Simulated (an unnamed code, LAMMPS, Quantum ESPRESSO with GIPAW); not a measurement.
# What 17O and 11B NMR sees in a model amorphous boron-doped silica

The model is an amorphous boron-doped silica of 41 atoms, Si12B2O27, relaxed by DFT.

```
Si B O
1.0
     8.60438   -0.51018    0.34106
    -0.51018    8.46561   -0.21722
     0.34106   -0.21722    8.14095
Si B O
12 2 27
Direct
  0.28155 0.59732 0.09483
  0.41262 0.95152 0.19054
  0.74861 0.06225 0.33639
  0.82482 0.60237 0.98105
  0.07690 0.96744 0.39240
  0.68277 0.89387 0.65891
  0.46651 0.10168 0.85989
  0.76954 0.43403 0.32972
  0.07657 0.59789 0.43697
  0.14310 0.12812 0.73828
  0.51685 0.45534 0.87124
  0.10122 0.49735 0.78802
  0.92764 0.89107 0.86849
  0.56261 0.57289 0.56397
  0.38597 0.76692 0.12283
  0.25953 0.98875 0.31423
  0.03867 0.78010 0.43205
  0.65148 0.59636 0.91909
  0.84322 0.85783 0.73222
  0.91438 0.49661 0.83786
  0.03606 0.02236 0.87812
  0.14128 0.31566 0.78664
  0.07939 0.08552 0.55748
  0.40440 0.07818 0.05037
  0.38686 0.45511 0.02943
  0.75357 0.24495 0.28462
  0.71377 0.03913 0.53366
  0.15496 0.57414 0.60894
  0.46717 0.50603 0.69332
  0.91348 0.47969 0.44683
  0.56964 0.27645 0.84789
  0.60741 0.47661 0.43128
  0.59101 0.97022 0.25473
  0.32306 0.08836 0.73993
  0.56976 0.95625 0.81080
  0.90724 0.78689 0.99408
  0.81347 0.52999 0.16197
  0.60892 0.73336 0.56154
  0.92773 0.00889 0.29119
  0.17839 0.60981 0.93729
  0.18473 0.55058 0.27017
```

Atoms are numbered through the whole cell, in this order.

```csv
atom,surroundings,further,mean bond (Å),bridge angle (°)
B13,B[3],next 3 Si,1.374,133
B14,B[3],next 3 Si,1.379,138
O15,bridging Si-O-Si,-,1.623,154
O16,bridging Si-O-Si,-,1.644,157
O17,bridging Si-O-Si,-,1.625,155
O18,bridging Si-O-Si,-,1.616,135
O19,bridging B-O-Si,-,1.498,141
O20,bridging Si-O-Si,-,1.631,129
O21,bridging B-O-Si,-,1.505,133
O22,bridging Si-O-Si,-,1.619,161
O23,bridging Si-O-Si,-,1.628,148
O24,bridging Si-O-Si,-,1.618,138
O25,bridging Si-O-Si,-,1.637,128
O26,bridging Si-O-Si,-,1.621,151
O27,bridging Si-O-Si,-,1.628,138
O28,bridging Si-O-Si,-,1.639,138
O29,bridging B-O-Si,-,1.513,129
O30,bridging Si-O-Si,-,1.626,136
O31,bridging Si-O-Si,-,1.636,131
O32,bridging B-O-Si,-,1.505,138
O33,bridging Si-O-Si,-,1.654,157
O34,bridging Si-O-Si,-,1.629,141
O35,bridging Si-O-Si,-,1.619,140
O36,bridging B-O-Si,-,1.508,126
O37,bridging Si-O-Si,-,1.622,168
O38,bridging B-O-Si,-,1.500,148
O39,bridging Si-O-Si,-,1.667,138
O40,bridging Si-O-Si,-,1.638,140
O41,bridging Si-O-Si,-,1.640,151
```

Q: Estimate the NMR parameters of these atoms (PBE; GIPAW shieldings, PAW field gradients).

Reference lines, from the same functional and files: 17O: δ = (263.5 − σ) / 1.182, zero at liquid water, fitted to 7 measured sites in Al2O3, Li2SO4·H2O, MgO, Na2Si2O5 and SiO2, with a scatter of 5.0 ppm (standard error over the points kept); 11B: δ = (94.1 − σ) / 0.982, zero at BF3·OEt2, fitted to 4 measured sites in BN, Ca(BH4)2, CaB2Si2O8 and Na2Al2B2O7, with a scatter of 0.19 ppm (standard error over the points kept). Those crystals were relaxed in atoms and cell by the unnamed code on the PAW set used for this model (soft_1). The σ that goes into the lines is σ_iso plus the shape term of a spherical sample, 7.0 ppm here. NaBH4 (an ordered model of a disordered phase, 8 ppm off the line) was left out of the boron fit.

σ_iso holds no macroscopic shape term. C_Q is for 17O and 11B.

```csv
atom,σ_iso (ppm),span (ppm),δ_iso (ppm),C_Q (MHz),η_Q
B13,74.1,13.9,13.3,2.49,0.18
B14,75.7,8.0,11.7,2.59,0.08
O15,209.4,-,39.9,-6.58,0.05
O16,205.2,-,43.4,-7.38,0.16
O17,198.2,-,49.3,-6.59,0.02
O18,195.3,-,51.8,-5.33,0.57
O19,174.9,-,69.1,-6.69,0.65
O20,189.6,-,56.6,-5.40,0.27
O21,175.9,-,68.2,-6.04,0.51
O22,215.8,-,34.4,-6.75,0.13
O23,211.4,-,38.2,-6.51,0.25
O24,205.2,-,43.4,-5.80,0.21
O25,192.5,-,54.1,-5.63,0.48
O26,215.6,-,34.6,-6.56,0.26
O27,196.6,-,50.7,-5.83,0.43
O28,211.4,-,38.2,-6.49,0.17
O29,170.7,-,72.6,-6.56,0.88
O30,205.0,-,43.6,-5.68,0.27
O31,203.6,-,44.8,-5.80,0.52
O32,177.8,-,66.6,-6.60,0.64
O33,212.7,-,37.1,-7.60,0.17
O34,209.9,-,39.4,-6.01,0.31
O35,209.7,-,39.6,-5.72,0.17
O36,163.8,-,78.5,-5.82,0.38
O37,216.5,-,33.8,-6.79,0.03
O38,180.2,-,64.6,-6.72,0.50
O39,200.2,-,47.6,-7.56,0.12
O40,191.3,-,55.2,-6.24,0.20
O41,213.6,-,36.3,-6.78,0.10
```

A cell this small, quenched at 20 K/ps, samples local units but gives no reliable shares of them. Strain and the lack of motion tend to raise the couplings of tetrahedral and modifier sites above measured ones. In tests on four oxide crystals this set-up gave field gradients 4 to 9 % above those of a second PAW code at oxygen, and 6 % below at Al in corundum. The response used a single k-point, (¼, ¼, ¼). In tests on three oxide cells of about 25 atoms that left errors of 1 to 3.5 ppm on Si and Al, under 1 ppm on B, Li and H and 5 to 12 ppm on O (r.m.s., against a shifted 2×2×2 mesh); other nuclei were not tested. Spans missed by up to 10 ppm on Si and Al and by tens of ppm on O, so none are given for anions.

Measured cost of this study's runs, whether or not they are used above (PBE, Si12B2O27, 41 atoms), on shared hosts:

| program | run | k-mesh | cutoff | hardware | wall time |
| --- | --- | --- | --- | --- | --- |
| unnamed code | SCF and fields at the nuclei | 2×2×2 | 420 eV | 4 threads of Arm Neoverse V2 | 20 s |

Each time is that of one step. Some steps read the files of earlier runs, which need not all be listed here.

[Logs are printed without paths, hosts, clocks, repeated set-up lines and the standing remarks that a program may print on its own settings, such as how far it seeks lower states.]

[Hosts, paths, dates, database ids (printed as entryN), source tags and the programs' standing remarks are cut or masked in the printed files.]

[Where a shifted k mesh is named, it is that of the shielding runs; field gradients and relaxations by the unnamed code can have run on the unshifted mesh.]

[This study's Quantum ESPRESSO runs used a patched development version (8.0dev).]
